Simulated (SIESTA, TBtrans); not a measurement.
# Transport through 1,2-ethanedithiolate between adatoms on two Cu(111) faces, 3 x 3 cell, first of a series, part 2 of 4

Aim: the trend of the conductance over a series that starts from 1,2-ethanedithiolate between adatoms on two Cu(111) faces, 3 x 3 cell. The current runs along the third cell vector; the first and last atoms are layers of the leads.

SIESTA 5.4.2 and TBtrans 5.4.2; PBE, numerical atomic orbitals (SZP), PseudoDojo norm-conserving files converted to PSML; Green functions with half-infinite leads (the session's first sound run).

So far. Step 2 (The electrode): SIESTA lists orbital radii in bohr. The longest on the lead's atoms, 6.29 bohr, is 3.33 Å, so two such orbitals overlap up to 6.66 Å; the nearest atoms of layers two apart are 8.54 Å apart. The projectors of the pseudopotentials let the Hamiltonian reach a little farther than the overlap.

In doubt: a PseudoDojo file used here is known to give poor structures and forces, which bears on pressures, cells, forces and phonons.

### Step 3. The junction at zero bias, 82 atoms, case carbon atoms 2

This step: PBE, numerical atomic orbitals (SZP), PseudoDojo norm-conserving files converted to PSML; periodic run of the junction (SIESTA 5.4.2).

The junction runs as a periodic cell, and its Hamiltonian is saved for the transmission.

DEV.fdf reads:

```
SystemLabel DEV
NumberOfAtoms 82
NumberOfSpecies 4
%block ChemicalSpeciesLabel
  1 29 Cu
  2 16 S
  3 1 H
  4 6 C
%endblock ChemicalSpeciesLabel
LatticeConstant 1.0 Ang
%block LatticeVectors
  7.721606 0.000000 0.000000
  3.860803 6.687107 0.000000
  0.000000 0.000000 26.425960
%endblock LatticeVectors
AtomicCoordinatesFormat Ang
%block AtomicCoordinatesAndAtomicSpecies
  0.000000 0.000000 1.050777 1
  1.286934 2.229036 1.050777 1
  2.573869 4.458071 1.050777 1
  2.573869 0.000000 1.050777 1
  3.860803 2.229036 1.050777 1
  5.147737 4.458071 1.050777 1
  5.147737 0.000000 1.050777 1
  6.434672 2.229036 1.050777 1
  7.721606 4.458071 1.050777 1
  1.286934 0.743012 3.152332 1
  2.573869 2.972048 3.152332 1
  3.860803 5.201083 3.152332 1
  3.860803 0.743012 3.152332 1
  5.147737 2.972048 3.152332 1
  6.434672 5.201083 3.152332 1
  6.434672 0.743012 3.152332 1
  7.721606 2.972048 3.152332 1
  9.008540 5.201083 3.152332 1
  2.573869 1.486024 5.253887 1
  3.860803 3.715059 5.253887 1
  5.147737 5.944095 5.253887 1
  5.147737 1.486024 5.253887 1
  6.434672 3.715059 5.253887 1
  7.721606 5.944095 5.253887 1
  7.721606 1.486024 5.253887 1
  9.008540 3.715059 5.253887 1
  10.295475 5.944095 5.253887 1
  3.860803 2.229036 7.145287 1
  4.174134 3.262306 9.187400 2
  5.253496 1.725320 10.675414 3
  2.792527 1.173014 10.764905 3
  4.502542 2.510566 10.811863 4
  3.219062 1.947513 11.410987 4
  4.929075 3.285066 11.457945 3
  2.468109 2.732760 11.547438 3
  3.547469 1.195770 13.035449 2
  3.860803 2.229036 15.077564 1
  1.286934 0.743012 16.968963 1
  2.573869 2.972048 16.968963 1
  3.860803 5.201083 16.968963 1
  3.860803 0.743012 16.968963 1
  5.147737 2.972048 16.968963 1
  6.434672 5.201083 16.968963 1
  6.434672 0.743012 16.968963 1
  7.721606 2.972048 16.968963 1
  9.008540 5.201083 16.968963 1
  2.573869 1.486024 19.070518 1
  3.860803 3.715059 19.070518 1
  5.147737 5.944095 19.070518 1
  5.147737 1.486024 19.070518 1
  6.434672 3.715059 19.070518 1
  7.721606 5.944095 19.070518 1
  7.721606 1.486024 19.070518 1
  9.008540 3.715059 19.070518 1
  10.295475 5.944095 19.070518 1
  0.000000 0.000000 21.172073 1
  1.286934 2.229036 21.172073 1
  2.573869 4.458071 21.172073 1
  2.573869 0.000000 21.172073 1
  3.860803 2.229036 21.172073 1
  5.147737 4.458071 21.172073 1
  5.147737 0.000000 21.172073 1
  6.434672 2.229036 21.172073 1
  7.721606 4.458071 21.172073 1
  1.286934 0.743012 23.273628 1
  2.573869 2.972048 23.273628 1
  3.860803 5.201083 23.273628 1
  3.860803 0.743012 23.273628 1
  5.147737 2.972048 23.273628 1
  6.434672 5.201083 23.273628 1
  6.434672 0.743012 23.273628 1
  7.721606 2.972048 23.273628 1
  9.008540 5.201083 23.273628 1
  2.573869 1.486024 25.375183 1
  3.860803 3.715059 25.375183 1
  5.147737 5.944095 25.375183 1
  5.147737 1.486024 25.375183 1
  6.434672 3.715059 25.375183 1
  7.721606 5.944095 25.375183 1
  7.721606 1.486024 25.375183 1
  9.008540 3.715059 25.375183 1
  10.295475 5.944095 25.375183 1
%endblock AtomicCoordinatesAndAtomicSpecies
XC.Functional GGA
XC.Authors PBE
PAO.BasisSize SZP
PAO.EnergyShift 0.01 Ry
PAO.SplitNorm 0.15
Mesh.Cutoff 300 Ry
ElectronicTemperature 300 K
Spin non-polarized
MaxSCFIterations 200
SCF.MustConverge true
SCF.DM.Tolerance 0.0001
SCF.H.Tolerance 0.001 eV
SCF.Mixer.Method Pulay
SCF.Mixer.Weight 0.05
SCF.Mixer.History 10
WriteMullikenPop 1
%block kgrid.MonkhorstPack
  4 0 0 0.0
  0 4 0 0.0
  0 0 2 0.0
%endblock kgrid.MonkhorstPack
%block TS.Elecs
  Left
  Right
%endblock TS.Elecs
%block TS.Elec.Left
  HS ELEC.TSHS
  chemical-potential Left
  semi-inf-direction -A3
  electrode-position 1
  bulk false
  Eta 0.0001 eV
  Out-of-core true
  tbt.Out-of-core false
%endblock TS.Elec.Left
%block TS.Elec.Right
  HS ELEC.TSHS
  chemical-potential Right
  semi-inf-direction +A3
  electrode-position end -1
  bulk false
  Eta 0.0001 eV
  Out-of-core true
  tbt.Out-of-core false
%endblock TS.Elec.Right
%block TS.ChemPots
  Left
  Right
%endblock TS.ChemPots
%block TS.ChemPot.Left
  mu V/2
  contour.eq
    begin
      C-Left
      T-Left
    end
%endblock TS.ChemPot.Left
%block TS.Contour.C-Left
  part circle
  from -130.0 eV + V/2 to -10 kT + V/2
  points 40
  method g-legendre
%endblock TS.Contour.C-Left
%block TS.Contour.T-Left
  part tail
  from prev to inf
  points 10
  method g-fermi
%endblock TS.Contour.T-Left
%block TS.ChemPot.Right
  mu -V/2
  contour.eq
    begin
      C-Right
      T-Right
    end
%endblock TS.ChemPot.Right
%block TS.Contour.C-Right
  part circle
  from -130.0 eV - V/2 to -10 kT - V/2
  points 40
  method g-legendre
%endblock TS.Contour.C-Right
%block TS.Contour.T-Right
  part tail
  from prev to inf
  points 10
  method g-fermi
%endblock TS.Contour.T-Right
TS.Elecs.Neglect.Principal true
TS.Contours.Eq.Pole 2.5 eV
%block TS.Contours.nEq
  neq
%endblock TS.Contours.nEq
%block TS.Contour.nEq.neq
  part line
  from -|V|/2 - 5 kT to |V|/2 + 5 kT
  delta 0.02 eV
  method mid-rule
%endblock TS.Contour.nEq.neq
SaveElectrostaticPotential true
DM.UseSaveDM true
SolutionMethod diagon
TS.HS.Save true
```

On the command line:

```sh
$ OMP_NUM_THREADS=1 mpirun -n 4 siesta DEV.fdf > s0.scf0.out
```

The program printed:

```text
[set-up: chosen lines alone; mixer, timer, moment and ruler lines and repeats of a warning are left out throughout]
                           *  WELCOME TO SIESTA  *
reinit: Reading from file DEV.fdf
reinit: System Label: DEV
Semicore shell(s) with  8 electrons included in the valence for Cu
# WARNING: This information might be incomplete!
siesta: System type = bulk
initatomlists: Number of atoms, orbitals, and projectors:     82  1014  1404
redata: Spin configuration                          = none
redata: Mesh Cutoff                                 =   300.0000 Ry
redata: Max. number of SCF Iter                     =      200
Total number of electrons:  1430.000000
siesta: k-grid: Number of k-points = 23
Attempting to read DM from file... Failed...
InitMesh: MESH = 72 x 72 x 288 = 1492992
InitMesh: Mesh cutoff (required, used) =   300.000   320.398 Ry
[...]
iscf     Eharris(eV)        E_KS(eV)     FreeEng(eV)     dDmax    Ef(eV) dHmax(eV)
   scf:    1  -371605.271469  -379024.290705  -379024.657403  1.139862  3.357236208.082873
   scf:    2  -307871.836515  -360939.638366  -360939.875585  1.837711  2.155412448.335824
   scf:    3  -371214.026661  -381219.055755  -381219.276030  1.797533  1.185065128.676105
   scf:    4  -382003.643090  -382255.022225  -382255.082924  0.276518  0.383931 36.072957
   scf:    5  -382545.767221  -382424.981494  -382425.071014  0.159201 -0.172471 21.636679
   scf:    6  -382359.270850  -382462.239685  -382462.362974  0.905113 -0.921908 35.657160
   scf:    7  -382262.154117  -382449.757157  -382449.818096  0.893353 -1.954404 51.983186
   scf:    8  -382497.642813  -382605.404691  -382605.463981  1.521514 -2.014186 26.346203
   scf:    9  -382675.534938  -382646.016479  -382646.067884  0.053113 -2.262637 14.814239
   scf:   10  -382660.511686  -382661.722648  -382661.790070  0.033955 -2.310149  6.587665
   scf:   11  -382660.064442  -382661.141390  -382661.217876  0.013142 -2.283481  6.213349
   scf:   12  -382664.330967  -382663.695818  -382663.768939  0.073901 -2.326386  4.752914
   scf:   13  -382665.020012  -382665.029073  -382665.101655  0.144555 -2.375557  1.244481
   scf:   14  -382665.029694  -382665.189160  -382665.263286  0.010616 -2.370083  0.521679
   scf:   15  -382664.281893  -382664.904941  -382664.980232  0.088958 -2.372700  2.238447
   scf:   16  -382665.017204  -382665.220649  -382665.294805  0.091425 -2.368703  0.552491
   scf:   17  -382664.478385  -382665.029666  -382665.105377  0.081860 -2.375078  1.795704
   scf:   18  -382664.882511  -382665.192219  -382665.266995  0.093064 -2.373597  0.897600
   scf:   19  -382665.262224  -382665.233564  -382665.308451  0.013669 -2.376022  0.459585
   scf:   20  -382665.239835  -382665.248867  -382665.324117  0.019737 -2.381760  0.151037
   scf:   21  -382665.244872  -382665.249411  -382665.324752  0.010001 -2.386925  0.139957
   scf:   22  -382665.247367  -382665.250136  -382665.325542  0.007820 -2.388402  0.099075
   scf:   23  -382665.249406  -382665.250534  -382665.325921  0.005054 -2.388985  0.060262
   scf:   24  -382665.250697  -382665.250810  -382665.326201  0.002614 -2.389831  0.020075
   scf:   25  -382665.250615  -382665.250741  -382665.326115  0.001182 -2.391027  0.046367
   scf:   26  -382665.250791  -382665.250768  -382665.326108  0.000218 -2.391510  0.046809
   scf:   27  -382665.251002  -382665.250937  -382665.326251  0.001289 -2.391488  0.008475
   scf:   28  -382665.250942  -382665.250941  -382665.326249  0.000319 -2.391657  0.011917
   scf:   29  -382665.250965  -382665.250957  -382665.326259  0.000303 -2.391644  0.001045
   scf:   30  -382665.250972  -382665.250965  -382665.326259  0.000103 -2.391678  0.000418
   scf:   31  -382665.250966  -382665.250965  -382665.326260  0.000003 -2.391695  0.000353
SCF Convergence by DM+H criterion
max |DM_out - DM_in|         :     0.0000030427
max |H_out - H_in|      (eV) :     0.0003531872
SCF cycle converged after 31 iterations
[...]
siesta: E_KS(eV) =          -382665.2510
[...]
Max    2.258945    constrained
[...]
siesta: Final energy (eV):
siesta:  Band Struct. =  -53994.169595
siesta:       Kinetic =  174886.270752
siesta:       Hartree =  958353.115961
siesta:         Edftu =       0.000000
siesta:       Eso     =       0.000000
siesta:    Ext. field =       0.000000
siesta:         Exch. =  -44797.299750
siesta:         Corr. =   -2380.905322
siesta:     Bulk bias =       0.000000
siesta:   Exch.-corr. =  -47178.205072
siesta:  Ion-electron =-2096821.278221
siesta:       Ion-ion =  628094.845615
siesta:       Ekinion =       0.000000
siesta: D3 dispersion =       0.000000
siesta:         Total = -382665.250965
siesta:         Fermi =      -2.391695
[...]
WARNING: BASIS_ENTHALPY and BASIS_HARRIS_ENTHALPY files are deprecated. They will be removed in future releases.
[...]
dhscf: Vacuum level (max, mean) =    2.661129    2.487651 eV
[...]
Job completed
Job completed
```

Wall time 19 min (4 MPI ranks of Arm Neoverse V1, shared host); peak memory 1.4 GiB.

This step gave:

```
free energy  : -382665.3263 eV
Fermi energy : -2.392 eV
orbitals     : 1014
```

This run is periodic; the leads' self-energies come in only at the next step. The largest force on an atom between the electrode layers is 2.4 eV/Å, so this geometry lies well off its minimum at this level.

### Step 4. Transmission at zero bias, 82 atoms, case carbon atoms 2

This step: PBE, numerical atomic orbitals (SZP), PseudoDojo norm-conserving files converted to PSML; Hamiltonian of the periodic cell between leads' self-energies (TBtrans 5.4.2).

T(E) comes from the Green function of the saved Hamiltonian with both leads attached, energy by energy.

TBT.fdf reads:

```
TS.Voltage 0 eV
TBT.HS DEV.TSHS
%block TBT.k
  4 0 0 0.0
  0 4 0 0.0
  0 0 1 0.0
%endblock TBT.k
%block TBT.Contour.line
  from -1.02 eV to 1.02 eV
  delta 0.04 eV
  method mid-rule
%endblock TBT.Contour.line
TBT.T.Bulk true
TBT.DOS.Gf true
TBT.T.Eig 3
TBT.Elecs.Eta 0.0001 eV
%include DEV.fdf
```

On the command line:

```sh
$ OMP_NUM_THREADS=1 mpirun -n 4 tbtrans TBT.fdf > s0.tbt0.out
```

The program printed:

```text
[set-up: chosen lines alone; mixer, timer, moment and ruler lines and repeats of a warning are left out throughout]
                           *  WELCOME TO TBtrans  *
reinit: Reading from file TBT.fdf
reinit: System Label: DEV
tbt: Number of transport k-points = 10
tbt: Electronic temperature (reference)             =  300.0000 K
tbt: No applied bias
tbt:           >> Electrodes <<
tbt: >> Left
tbt:   Chemical shift                               =    0.000000 eV
tbt:   Electronic temperature                       =  300.000000 K
tbt:   Electrode self-energy imaginary Eta          =  0.1000E-03 eV
tbt: >> Right
tbt:   Chemical shift                               =    0.000000 eV
tbt:   Electronic temperature                       =  300.000000 K
tbt:   Electrode self-energy imaginary Eta          =  0.1000E-03 eV
ts:              >> TBtrans contour <<
 Left principal cell is perfect!
 Right principal cell is perfect!
Region (28): [A]-device
  [ 28 -- 55 ]
  [ 1 -- 27 ]
  [ 28 -- 35 ]
  [ 56 -- 82 ]
  [ 37 -- 55 ]
Region (3): [TRI] device region
tbt: [memory] sum of electrode and sparse: 32.402 MB
tbt: Estimated file size of DEV.TBT.nc: 1.996 MB
[...]
Currents (ensure entire Fermi function window):
Left -> Right, V [V] / I [A]:  0.00000     V /  0.00000     A
Left -> Right, V [V] / P [W]:  0.00000     V /  0.00000     W
```

The job ended after 11 min (4 MPI ranks; peak memory 0.42 GiB).

Numbers from this step:

```
transmission at the Fermi level : 0.1148
open channels of the lead       : 7.310
conductance                     : 0.1532 G₀
```

One spin. Transmission against energy, zero at the Fermi level:

| energy (eV) | transmission |
| --- | --- |
| -1.000 | 0.0574 |
| -0.920 | 0.0752 |
| -0.880 | 0.0922 |
| -0.800 | 0.164 |
| -0.720 | 0.288 |
| -0.640 | 0.331 |
| -0.600 | 0.313 |
| -0.520 | 0.288 |
| -0.440 | 0.403 |
| -0.360 | 0.878 |
| -0.320 | 1.08 |
| -0.280 | 1.08 |
| -0.240 | 1.04 |
| -0.160 | 0.778 |
| -0.120 | 0.481 |
| -0.040 | 0.161 |
| 0.000 | 0.115 |
| 0.040 | 0.120 |
| 0.120 | 0.226 |
| 0.160 | 0.0955 |
| 0.240 | 0.0224 |
| 0.320 | 0.0157 |
| 0.360 | 0.0138 |
| 0.440 | 0.0113 |
| 0.520 | 0.00969 |
| 0.600 | 0.00863 |
| 0.640 | 0.00825 |
| 0.720 | 0.00775 |
| 0.800 | 0.00768 |
| 0.880 | 0.00881 |
| 0.920 | 0.0153 |
| 1.000 | 0.00686 |

At the mean Fermi level; k in fractions of b1, b2. Transmission by k:

| k1 | k2 | weight | t |
| --- | --- | --- | --- |
| -0.25 | -1.08e-17 | 0.125 | 0.1305 |
| 0 | 0 | 0.0625 | 0.09436 |
| 0.5 | 2.17e-17 | 0.0625 | 0.08928 |
| -0.25 | 0.25 | 0.125 | 0.1199 |
| 0 | 0.25 | 0.125 | 0.1581 |
| 0.25 | 0.25 | 0.125 | 0.1291 |
| 0.5 | 0.25 | 0.125 | 0.08673 |
| -0.25 | 0.5 | 0.125 | 0.1023 |
| 0 | 0.5 | 0.0625 | 0.1124 |
| 0.5 | 0.5 | 0.0625 | 0.08715 |

One spin. Table of open channels of the lead by energy, zero at the Fermi level:

| energy (eV) | open channels of the lead |
| --- | --- |
| -1.000 | 5.69 |
| -0.960 | 5.69 |
| -0.880 | 5.69 |
| -0.840 | 5.69 |
| -0.800 | 5.69 |
| -0.720 | 5.81 |
| -0.680 | 5.81 |
| -0.640 | 5.81 |
| -0.560 | 5.81 |
| -0.520 | 5.82 |
| -0.440 | 6.56 |
| -0.400 | 6.56 |
| -0.360 | 6.56 |
| -0.280 | 7.31 |
| -0.240 | 7.68 |
| -0.200 | 7.68 |
| -0.120 | 7.68 |
| -0.080 | 7.68 |
| -0.040 | 7.68 |
| 0.000 | 7.31 |
| 0.040 | 7.31 |
| 0.080 | 7.31 |
| 0.120 | 7.31 |
| 0.200 | 7.31 |
| 0.240 | 7.31 |
| 0.280 | 7.31 |
| 0.360 | 7.31 |
| 0.400 | 7.31 |
| 0.440 | 7.31 |
| 0.520 | 7.31 |
| 0.560 | 7.31 |
| 0.640 | 7.31 |
| 0.680 | 7.31 |
| 0.720 | 7.31 |
| 0.800 | 7.31 |
| 0.840 | 7.31 |
| 0.880 | 7.31 |
| 0.960 | 7.31 |
| 1.000 | 7.31 |

Table of eigenchannel transmission by energy, zero at the Fermi level:

| energy (eV) | channel 1 | channel 2 | channel 3 |
| --- | --- | --- | --- |
| -1.000 | 0.0484 | 0.00855 | 3.7e-4 |
| -0.960 | 0.0506 | 0.0135 | 3.9e-4 |
| -0.880 | 0.0557 | 0.0361 | 4.5e-4 |
| -0.840 | 0.0709 | 0.0485 | 4.8e-4 |
| -0.800 | 0.111 | 0.0519 | 5.3e-4 |
| -0.720 | 0.233 | 0.0543 | 6.5e-4 |
| -0.680 | 0.270 | 0.0567 | 7.2e-4 |
| -0.640 | 0.269 | 0.0612 | 8.1e-4 |
| -0.560 | 0.208 | 0.0834 | 0.00102 |
| -0.520 | 0.179 | 0.108 | 0.00116 |
| -0.440 | 0.292 | 0.109 | 0.00159 |
| -0.400 | 0.489 | 0.0956 | 0.00177 |
| -0.360 | 0.786 | 0.0898 | 0.00193 |
| -0.280 | 0.972 | 0.107 | 0.00223 |
| -0.240 | 0.965 | 0.0696 | 0.00232 |
| -0.200 | 0.936 | 0.0580 | 0.00232 |
| -0.120 | 0.445 | 0.0338 | 0.00207 |
| -0.080 | 0.242 | 0.0287 | 0.00183 |
| -0.040 | 0.136 | 0.0238 | 0.00165 |
| 0.000 | 0.0867 | 0.0266 | 0.00149 |
| 0.040 | 0.0956 | 0.0227 | 0.00136 |
| 0.080 | 0.170 | 0.0168 | 0.00123 |
| 0.120 | 0.212 | 0.0129 | 0.00111 |
| 0.200 | 0.0265 | 0.00675 | 8.8e-4 |
| 0.240 | 0.0170 | 0.00462 | 7.6e-4 |
| 0.280 | 0.0137 | 0.00396 | 5.4e-4 |
| 0.360 | 0.0102 | 0.00321 | 4.0e-4 |
| 0.400 | 0.00914 | 0.00292 | 3.7e-4 |
| 0.440 | 0.00830 | 0.00267 | 3.5e-4 |
| 0.520 | 0.00710 | 0.00227 | 3.2e-4 |
| 0.560 | 0.00669 | 0.00212 | 3.0e-4 |
| 0.640 | 0.00611 | 0.00185 | 2.8e-4 |
| 0.680 | 0.00593 | 0.00175 | 2.8e-4 |
| 0.720 | 0.00583 | 0.00165 | 2.7e-4 |
| 0.800 | 0.00590 | 0.00150 | 2.7e-4 |
| 0.840 | 0.00621 | 0.00145 | 2.7e-4 |
| 0.880 | 0.00714 | 0.00140 | 2.7e-4 |
| 0.960 | 0.00844 | 7.7e-4 | 2.2e-4 |
| 1.000 | 0.00603 | 6.8e-4 | 1.5e-4 |

The conductance is 0.153 G0. That is a thermal mean; T at the Fermi level itself gives 0.115 G0, and T(E) is not smooth near it. The largest eigenchannels at the Fermi level pass 0.087, 0.027 and 0.0015 (means over the transverse mesh). By hand: With G0 = 2e²/h = 77.48 µS, G = 0.153 × 77.48 µS = 11.9 µS, a resistance of 84.2 kΩ a cell.

[end of part 2 of 4]

[Logs are printed without paths, hosts, clocks, repeated set-up lines and the standing remarks that a program may print on its own settings, such as how far it seeks lower states.]

[Hosts, paths, dates, database ids (printed as entryN), source tags and the programs' standing remarks are cut or masked in the printed files.]

[The hand estimate by Mott's formula is printed only where it lies within 25 % of the full integral.]
